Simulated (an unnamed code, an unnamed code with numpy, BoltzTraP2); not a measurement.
# Band extrema and thermoelectric coefficients of KScSe2 (invented, CuAu-ordered zincblende type), part 3 of 4

Aim: where do the bands of KScSe2 (invented, CuAu-ordered zincblende type) have their extrema, how heavy are electrons and holes, and what Seebeck coefficient follows?

unnamed code; DFT PBE, scalar-relativistic, plane waves, PAW.

So far, gap on the ground-state mesh (eV): step 2 (a first look on a coarse mesh) 1.46; step 3 (rough relaxation) 2.29; step 4 (relaxing the structure) 2.29; step 5 (tight relaxation) 2.29; step 6 (band mesh and path) 2.29. The relaxed cell has a = 4.312, c = 7.640 Å (conventional setting).

**7. Effective masses**

Central differences along 13 directions give the curvature at each extremum. Two step lengths are used, which the caption names.

File input.yaml:

```yaml
crystal:
  lattice:
    - [4.3119957355, 0.0, 0.0]
    - [0.0, 4.3119957355, 0.0]
    - [0.0, 0.0, 7.6402128546]
  atoms:
    - { symbol: K, position: [0.0, 0.0, 0.0] }
    - { symbol: Sc, position: [0.5, 0.5, 0.5] }
    - { symbol: Se, position: [0.0, 0.5, 0.3116785084] }
    - { symbol: Se, position: [0.5, 0.0, 0.6883214916] }
kpoints:
  mp_grid: { grid: [6, 6, 4] }
hamiltonian:
  xc: pbe
scf:
  occupations: { method: gaussian, width: 0.01 }
  n_extra_bands: 10
output:
  eigenvalues: true
  eigenstates:
    kpoints:
      - [-0.5, -0.5, -0.5]
      - [-0.494509797, -0.5, -0.5]
      - [-0.5, -0.494509797, -0.5]
      - [-0.5, -0.5, -0.490272179]
      - [-0.49611784, -0.49611784, -0.5]
      - [-0.49611784, -0.50388216, -0.5]
      - [-0.49611784, -0.5, -0.493121392]
      - [-0.49611784, -0.5, -0.506878608]
      [... 204 more points cut here ...]
checkpoint:
  read: start.run
  write: ck
  compress: false
  write_wavefunctions: false
  write_every: 100000
```

On the command line:

```sh
$ dft run input.yaml --threads 2 --pin off --max-ram 5120MiB --backend cpu --events-out ev --progress --plain --runs-dir out
```

Numbers of over 12 decimals in the logs are rounded to 6 here.

The program printed:

```text
[...]
Crystal: 4 atoms, lattice volume = 142.057 Å³
Basis set: ecut = 420 eV, 2793 PW (Γ)
Bands: 36, of which v1, the nominal top of the filled ones, is band 26 counted from 1 (25 counted from 0)
Symmetry: 8 space group operations
[...]
k-points: 30 of 144 (time reversal used)
[...]
SCF iter   2: F=-14617.405495 eV  HF=-14617.405495 eV  |F-HF|=4.17e-10  |Δ(HF+E_count)|=   2.58e-8  Δρ=2.58e-7  dr2=1.06e-10  ethr=1.06e-12  ⟨swp⟩=5.9  Hψ=4033  notcnv=0
SCF 1 converged in 2 iterations: F = -14617.405495 eV  dr2 = 1.06e-10
[...]
SCF converged after 2 iterations
Free energy (F): -14617.405495 eV
[...]
Internal energy: -14617.405495 eV  (E = F + TS)
E sigma→0 (E₀):  -14617.405495 eV
Fermi energy:    4.609715 eV
[...]
--- Band table (eV; the first three rows and the last of 30) ---
  k-point 0: bands = [... 22 lower, 2.2107, 2.2952, 3.4670, 3.4670, 6.1953, 6.3108, 6.3650, 6.9616, ... 6 higher]
  k-point 1: bands = [... 22 lower, 2.2130, 2.2130, 3.4599, 3.4599, 6.1408, 6.3654, 6.4593, 7.2912, ... 6 higher]
  k-point 2: bands = [... 22 lower, 2.2153, 2.2153, 3.4528, 3.4528, 6.1075, 6.3658, 6.6063, 7.8446, ... 6 higher]
  k-point 29: bands = [... 22 lower, 1.9877, 2.7480, 2.7480, 2.9547, 5.7525, 5.7525, 6.4067, 6.4929, ... 6 higher]
```

The job ended after 55 s (2 threads of Arm Neoverse V1, shared host; peak memory 0.73 GiB).

Numbers from this step:

```
gap                             : 2.285 eV
least direct gap at the extrema : 2.514 eV
```

Principal masses from central differences at 0.008 and 0.03 1/Å; none where several bands meet, where no mass tensor could be fitted or where the gap at the point is too small for a parabola. Band extrema:

| band | point | k1 | k2 | k3 | valleys in the zone | degeneracy | E - E_VBM (eV) | direct gap there (eV) | m1 (m_e) | m2 (m_e) | m3 (m_e) | DOS mass of one valley (m_e) | conductivity mass (m_e) | non-parabolicity (1/eV) |
| --- | --- | --- | --- | --- | --- | --- | --- | --- | --- | --- | --- | --- | --- | --- |
| conduction | A | -0.5 | -0.5 | -0.5 | 1 | 2 | 2.285 | 2.798 | - | - | - | - | - | - |
| conduction | Z | 0 | 0 | -0.5 | 1 | 1 | 2.64 | 2.655 | 3.25 | 3.25 | 4.9 | 3.73 | 3.66 | - |
| valence | Γ | 0 | 0 | 0 | 1 | 2 | 0 | 2.728 | - | - | - | - | - | - |
| valence | M | -0.5 | -0.5 | 0 | 1 | 1 | -0.2267 | 2.514 | 0.977 | 25.5 | 25.5 | 8.6 | 2.72 | - |

Cartesian directions of the cell. Directional masses, by row:

| band | point | branch from the edge | offset from the edge (eV) | m along 100 (m_e) | m along 010 (m_e) | m along 001 (m_e) | m along 110 (m_e) | m along 101 (m_e) | m along 011 (m_e) | m along 111 (m_e) |
| --- | --- | --- | --- | --- | --- | --- | --- | --- | --- | --- |
| conduction | A | 1 | 0 | 4.39 | 4.39 | - | 2.47 | 8.71 | 8.71 | 3.69 |
| conduction | A | 2 | 0 | 1.06 | 1.06 | - | 1.32 | 2.1 | 2.1 | 1.97 |
| conduction | Z | 1 | 0 | 3.26 | 3.26 | 4.92 | 3.25 | 3.91 | 3.91 | 3.66 |
| valence | Γ | 1 | 0 | 15.2 | 15.2 | 18.7 | 3.21 | 16.8 | 16.8 | 4.43 |
| valence | Γ | 2 | 0 | 0.491 | 0.491 | 18.7 | 0.559 | 0.96 | 0.96 | 0.828 |
| valence | M | 1 | 0 | 25 | 25 | 0.976 | 25.5 | 1.88 | 1.88 | 2.73 |

The band alignment (eV, zero at the valence-band maximum):

|  | energy (eV) |
| --- | --- |
| conduction A | 2.29 |
| conduction A | 2.29 |
| conduction Z | 2.64 |
| valence Γ | 0.00 |
| valence Γ | 0.00 |
| valence M | -0.23 |

The refined gap is 2.285 eV, within a few meV of the value on the ground-state mesh.

**8. Boltzmann transport at constant relaxation time**

The bands are interpolated by star functions and summed on a fine mesh. With rigid bands and one relaxation time τ, the Seebeck coefficient is free of τ and the conductivities scale with it.

This step: DFT PBE, scalar-relativistic, plane waves, PAW (unnamed code with numpy post-processing).

This step gave:

| Quantity | Value |
| --- | --- |
| hole density-of-states mass at 300 K | 11.9 m_e, all valleys |
| electron density-of-states mass at 300 K | 7.93 m_e, all valleys; rough where light |
| gap used | 2.285 eV |

Rigid bands, constant relaxation time; rows that the mesh does not resolve are left out; y agrees with x. Transport, by row, the first 40 of 48 rows:

| T (K) | doping (cm^-3, + holes) | mu - E_VBM (eV) | S x (uV/K) | S z (uV/K) | sigma/tau x (1/(Ω m s)) | sigma/tau z (1/(Ω m s)) | kappa_e/tau x (W/(m K s)) | kappa_e/tau z (W/(m K s)) | S² sigma/tau x (W/(m K² s)) | S² sigma/tau z (W/(m K² s)) | R_H, B along z (cm³/C) | Lorenz number (1e-8 V²/K²) | conductivity mass (m_e) | minority/majority carriers | mean S with tau ~ 1/DOS (uV/K) |
| --- | --- | --- | --- | --- | --- | --- | --- | --- | --- | --- | --- | --- | --- | --- | --- |
| 300 | -1.00e21 | 2.329 | -123.9 | -136.8 | 1.66e19 | 1.33e17 | 8.78e13 | 6.30e11 | 2.54e11 | 2.48e9 | -0.00524 | 1.76 | 2.54 | 7.80e-40 | -122 |
| 300 | -3.00e20 | 2.277 | -228.2 | -255.2 | 4.79e18 | 3.36e16 | 2.23e13 | 1.45e11 | 2.49e11 | 2.19e9 | -0.0188 | 1.55 | 2.64 | 1.90e-38 | -229.1 |
| 300 | -1.00e20 | 2.243 | -323.8 | -355.3 | 1.58e18 | 1.05e16 | 7.05e12 | 4.45e10 | 1.65e11 | 1.33e9 | -0.0577 | 1.49 | 2.67 | 2.10e-37 | -325.3 |
| 300 | -3.00e19 | 2.211 | -428 | -461 | 4.70e17 | 3.08e15 | 2.07e12 | 1.29e10 | 8.62e10 | 6.55e8 | -0.194 | 1.47 | 2.69 | 2.50e-36 | -429.6 |
| 300 | -1.00e19 | 2.182 | -522.8 | -556.2 | 1.57e17 | 1.02e15 | 6.88e11 | 4.28e9 | 4.28e10 | 3.16e8 | -0.583 | 1.46 | 2.69 | 2.30e-35 | -524.4 |
| 300 | -3.00e18 | 2.15 | -626.6 | -660.2 | 4.70e16 | 3.05e14 | 2.06e11 | 1.28e9 | 1.84e10 | 1.33e8 | -1.94 | 1.46 | 2.69 | 2.60e-34 | -628.3 |
| 300 | -1.00e18 | 2.122 | -721.3 | -754.9 | 1.56e16 | 1.02e14 | 6.86e10 | 4.26e8 | 8.14e9 | 58000000 | -5.83 | 1.46 | 2.69 | 2.30e-33 | -722.9 |
| 300 | -1.00e17 | 2.062 | -919.7 | -953.4 | 1.56e15 | 1.02e13 | 6.86e9 | 42600000 | 1.32e9 | 9240000 | -58.3 | 1.46 | 2.69 | 2.30e-31 | -921.4 |
| 300 | 1.00e17 | 0.2389 | 983.6 | 966.4 | 1.04e15 | 2.53e13 | 3.81e9 | 1.73e8 | 1.00e9 | 23600000 | 65 | 1.24 | 4.03 | 2.30e-31 | 977.7 |
| 300 | 1.00e18 | 0.1794 | 785.2 | 768 | 1.04e16 | 2.53e14 | 3.81e10 | 1.73e9 | 6.38e9 | 1.49e8 | 6.5 | 1.24 | 4.03 | 2.30e-33 | 779.3 |
| 300 | 3.00e18 | 0.151 | 690.5 | 673.4 | 3.10e16 | 7.58e14 | 1.14e11 | 5.19e9 | 1.48e10 | 3.44e8 | 2.17 | 1.24 | 4.03 | 2.60e-34 | 684.7 |
| 300 | 1.00e19 | 0.1198 | 586.8 | 569.8 | 1.04e17 | 2.52e15 | 3.81e11 | 1.73e10 | 3.56e10 | 8.19e8 | 0.65 | 1.24 | 4.04 | 2.30e-35 | 581 |
| 300 | 3.00e19 | 0.0912 | 492.1 | 475.7 | 3.10e17 | 7.53e15 | 1.14e12 | 5.19e10 | 7.51e10 | 1.70e9 | 0.217 | 1.24 | 4.04 | 2.60e-36 | 486.6 |
| 300 | 1.00e20 | 0.0594 | 388.4 | 373.8 | 1.03e18 | 2.48e16 | 3.82e12 | 1.73e11 | 1.56e11 | 3.46e9 | 0.0648 | 1.25 | 4.05 | 2.20e-37 | 383.6 |
| 300 | 3.00e20 | 0.0291 | 293.7 | 284.3 | 3.08e18 | 7.14e16 | 1.15e13 | 5.23e11 | 2.66e11 | 5.78e9 | 0.0215 | 1.26 | 4.07 | 2.30e-38 | 291.2 |
| 300 | 1.00e21 | -0.0087 | 190.1 | 198.9 | 1.00e19 | 2.16e17 | 3.89e13 | 1.78e12 | 3.63e11 | 8.52e9 | 0.00635 | 1.31 | 4.16 | 1.60e-39 | 194.7 |
| 600 | -1.00e21 | 2.307 | -174.6 | -178.2 | 1.62e19 | 1.31e17 | 1.42e14 | 1.16e12 | 4.95e11 | 4.16e9 | -0.0048 | 1.46 | 2.59 | 1.00e-19 | -163.4 |
| 600 | -3.00e20 | 2.226 | -279.7 | -288 | 4.86e18 | 3.80e16 | 3.98e13 | 3.06e11 | 3.80e11 | 3.16e9 | -0.0167 | 1.36 | 2.6 | 1.60e-18 | -271.1 |
| 600 | -1.00e20 | 2.164 | -375 | -384.8 | 1.62e18 | 1.25e16 | 1.30e13 | 9.80e10 | 2.27e11 | 1.85e9 | -0.0508 | 1.34 | 2.6 | 1.60e-17 | -367 |
| 600 | -3.00e19 | 2.1 | -479 | -489.4 | 4.85e17 | 3.73e15 | 3.86e12 | 2.90e10 | 1.11e11 | 8.93e8 | -0.17 | 1.33 | 2.61 | 1.80e-16 | -471.3 |
| 600 | -1.00e19 | 2.043 | -573.7 | -584.3 | 1.62e17 | 1.24e15 | 1.28e12 | 9.63e9 | 5.32e10 | 4.24e8 | -0.511 | 1.33 | 2.61 | 1.70e-15 | -566.1 |
| 600 | -3.00e18 | 1.981 | -677.5 | -688.1 | 4.85e16 | 3.72e14 | 3.85e11 | 2.88e9 | 2.22e10 | 1.76e8 | -1.7 | 1.32 | 2.61 | 1.80e-14 | -669.9 |
| 600 | -1.00e18 | 1.924 | -772.1 | -782.8 | 1.62e16 | 1.24e14 | 1.28e11 | 9.61e8 | 9.63e9 | 76000000 | -5.11 | 1.32 | 2.61 | 1.70e-13 | -764.5 |
| 600 | -1.00e17 | 1.805 | -970.6 | -981.2 | 1.62e15 | 1.24e13 | 1.28e10 | 96100000 | 1.52e9 | 11900000 | -51.1 | 1.32 | 2.61 | 1.70e-11 | -963 |
| 600 | 1.00e17 | 0.5213 | 1022 | 1119 | 8.80e14 | 3.02e13 | 4.66e9 | 4.62e8 | 9.18e8 | 37700000 | 77.1 | 0.911 | 4.72 | 1.70e-11 | 1039 |
| 600 | 1.00e18 | 0.4022 | 823.1 | 920.4 | 8.80e15 | 3.02e14 | 4.66e10 | 4.62e9 | 5.96e9 | 2.55e8 | 7.71 | 0.911 | 4.72 | 1.70e-13 | 840.2 |
| 600 | 3.00e18 | 0.3454 | 728.5 | 825.7 | 2.64e16 | 9.04e14 | 1.40e11 | 1.38e10 | 1.40e10 | 6.17e8 | 2.57 | 0.911 | 4.73 | 1.80e-14 | 745.5 |
| 600 | 1.00e19 | 0.2831 | 624.7 | 722 | 8.79e16 | 3.02e15 | 4.66e11 | 4.62e10 | 3.43e10 | 1.57e9 | 0.771 | 0.911 | 4.73 | 1.70e-15 | 641.8 |
| 600 | 3.00e19 | 0.2261 | 530 | 627.5 | 2.64e17 | 9.05e15 | 1.40e12 | 1.38e11 | 7.40e10 | 3.56e9 | 0.257 | 0.912 | 4.73 | 1.80e-16 | 547.1 |
| 600 | 1.00e20 | 0.1632 | 426 | 524.4 | 8.77e17 | 3.02e16 | 4.67e12 | 4.61e11 | 1.59e11 | 8.32e9 | 0.0773 | 0.916 | 4.74 | 1.60e-17 | 443.4 |
| 600 | 3.00e20 | 0.1045 | 330.7 | 431.5 | 2.61e18 | 9.13e16 | 1.41e13 | 1.38e12 | 2.86e11 | 1.70e10 | 0.026 | 0.925 | 4.77 | 1.70e-18 | 348.8 |
| 600 | 1.00e21 | 0.0354 | 224.8 | 333.1 | 8.50e18 | 3.14e17 | 4.77e13 | 4.56e12 | 4.30e11 | 3.49e10 | 0.00802 | 0.961 | 4.88 | 1.40e-19 | 245 |
| 900 | -1.00e21 | 2.269 | -203.6 | -218 | 1.49e19 | 1.23e17 | 1.65e14 | 1.94e12 | 6.17e11 | 5.84e9 | -0.00479 | 1.24 | 2.83 | 7.20e-13 | -190.5 |
| 900 | -3.00e20 | 2.159 | -308.4 | -322.2 | 4.55e18 | 3.70e16 | 4.83e13 | 5.39e11 | 4.33e11 | 3.84e9 | -0.0163 | 1.18 | 2.78 | 9.90e-12 | -296.4 |
| 900 | -1.00e20 | 2.069 | -403.5 | -417.3 | 1.52e18 | 1.23e16 | 1.59e13 | 1.75e11 | 2.48e11 | 2.15e9 | -0.0491 | 1.17 | 2.77 | 9.40e-11 | -391.8 |
| 900 | -3.00e19 | 1.974 | -507.4 | -521.3 | 4.57e17 | 3.69e15 | 4.77e12 | 5.22e10 | 1.18e11 | 1.00e9 | -0.164 | 1.16 | 2.76 | 1.10e-9 | -495.8 |
| 900 | -1.00e19 | 1.888 | -602.1 | -616 | 1.52e17 | 1.23e15 | 1.59e12 | 1.74e10 | 5.53e10 | 4.67e8 | -0.492 | 1.16 | 2.76 | 9.70e-9 | -590.6 |
| 900 | -3.00e18 | 1.795 | -705.9 | -719.8 | 4.57e16 | 3.69e14 | 4.76e11 | 5.20e9 | 2.28e10 | 1.91e8 | -1.64 | 1.16 | 2.76 | 1.10e-7 | -694.3 |
| 900 | -1.00e18 | 1.71 | -800.6 | -814.4 | 1.52e16 | 1.23e14 | 1.59e11 | 1.74e9 | 9.77e9 | 81600000 | -4.93 | 1.16 | 2.76 | 9.70e-7 | -789 |
| 900 | -1.00e17 | 1.531 | -998.9 | -1012 | 1.52e15 | 1.23e13 | 1.64e10 | 2.06e8 | 1.52e9 | 12600000 | -49.2 | 1.2 | 2.76 | 9.70e-5 | -987.4 |

Mean of the diagonal. The Seebeck coefficient by p-type doping:

| p-type doping (cm^-3) | 300 K (μV/K) | 600 K (μV/K) | 900 K (μV/K) |
| --- | --- | --- | --- |
| 1.0e17 | 978 | 1054 | 1074 |
| 1.0e18 | 780 | 856 | 876 |
| 3.0e18 | 685 | 761 | 781 |
| 1.0e19 | 581 | 657 | 677 |
| 3.0e19 | 487 | 562 | 583 |
| 1.0e20 | 384 | 459 | 479 |
| 3.0e20 | 291 | 364 | 384 |
| 1.0e21 | 193 | 261 | 278 |

The density of states has structure finer than the step of the table below, so its rows give means over 0.2 eV, whole bins alone (the curve runs from -1.5 to 3.78 eV). Peaks (eV: height): -1.38: 15.4, -1.32: 16.2, -1.16: 17.9, -0.76: 11.1, -0.06: 11.0, 2.66: 17.9, 3.14: 10.7.

Table of density of states by energy, zero at the valence-band maximum; means over each step:

| energy (eV) | density of states (states/eV/cell) |
| --- | --- |
| -1.4 | 10.9 |
| -1.2 | 8.97 |
| -1.0 | 2.51 |
| -0.8 | 5.83 |
| -0.6 | 3.22 |
| -0.4 | 2.12 |
| -0.2 | 5.87 |
| 0.0 | 3.79 |
| 0.2 | 0 |
| 0.4 | 0 |
| 0.6 | 0 |
| 0.8 | 0 |
| 1.0 | 0 |
| 1.2 | 0 |
| 1.4 | 0 |
| 1.6 | 0 |
| 1.8 | 0 |
| 2.0 | 0 |
| 2.2 | 0.231 |
| 2.4 | 2.91 |
| 2.6 | 7.33 |
| 2.8 | 2.86 |
| 3.0 | 7.34 |
| 3.2 | 6.63 |
| 3.4 | 4.20 |
| 3.6 | 5.71 |

Settings: bands on 14×14×8 points, 1170 star functions (5 a point), sums on 81×81×48; no shift of the gap.

**9. BoltzTraP2**

BoltzTraP2 reads the same dense bands, as an independent check.

This step: DFT PBE, scalar-relativistic, plane waves, PAW; rigid bands, constant relaxation time (BoltzTraP2 26.3.1).

On the command line:

```sh
$ btp2 -vv -n 2 interpolate -m 5 -e -0.11 -E 0.11 boltztrap.boltztrap
$ btp2 -vv -n 2 integrate interpolation.bt2 200:900:200
```

The program printed:

```text
[... loader messages cut ...]
INFO    │ successfully loaded a VASP calculation
INFO    │ Fermi energy: 0.169404
INFO    │ Number of independent second-order linear response tensors: 2
INFO    │ Nvalence (before BANDANA) = 52.0
INFO    │ BANDANA output
INFO    │ 20 0.042689 0.063667 True
INFO    │ 21 0.063300 0.081267 True
INFO    │ 22 0.073048 0.083485 True
INFO    │ 23 0.081326 0.100986 True
INFO    │ 24 0.093676 0.127408 True
INFO    │ 25 0.108584 0.127408 True
INFO    │ 26 0.211399 0.228408 True
INFO    │ 27 0.211399 0.250223 True
INFO    │ 28 0.233908 0.259125 True
INFO    │ 29 0.238609 0.288282 True
INFO    │ 30 0.253997 0.296115 True
INFO    │ Nvalence (after BANDANA chops off low and high lying bands) = 12.0
INFO    │ there are 180 irreducible k points in the input
INFO    │ 900 irreducible k points have been requested
INFO    │ 16 unique rotations
INFO    │ 14400 total k points in the sphere
INFO    │ 1101 irreducible k points have been generated
INFO    │ the interpolation took 0.134 s
INFO    │ about to save the results to <dir>
INFO    │ saving the results took 0.0648 s
INFO    │ successfully loaded a BT2 calculation
INFO    │ Fermi energy: 0.169404
INFO    │ sucessfully loaded interpolation.bt2
INFO    │ rebuilding the bands took 0.357 s
INFO    │ computing the DOS took 0.183 s
INFO    │ smoothing the DOS took 0.00103 s
INFO    │ Temperatures: [200. 400. 600. 800.]
INFO    │ Fermi level from DFT: 0.169404
INFO    │ Refined Fermi level: 0.169416
INFO    │ Intrinsic chemical potential for each T: [0.1694159 0.1694159 0.1694159 0.1694159]
INFO    │ Chemical potentials: [0.06597786 0.06629419 0.06661051 0.06692684 0.06724316 0.06755948
INFO    │  ...
INFO    │ computing the FD moments took 0.314 s
INFO    │ trace output file: interpolation.trace
INFO    │ conductivity/seebeck output file: interpolation.condtens
INFO    │ Hall coefficient output file: interpolation.halltens
INFO    │ JSON output file: interpolation.btj
```

The job ended after 5.6 s (2 threads; peak memory 0.73 GiB).

(Continued in part 4 of 4.)

[Launcher and loader lines and one remark on files are left out of these logs.]

[Logs are printed without paths, hosts, clocks, repeated set-up lines and the standing remarks that a program may print on its own settings, such as how far it seeks lower states.]

[Hosts, paths, dates, database ids (printed as entryN), source tags and the programs' standing remarks are cut or masked in the printed files.]
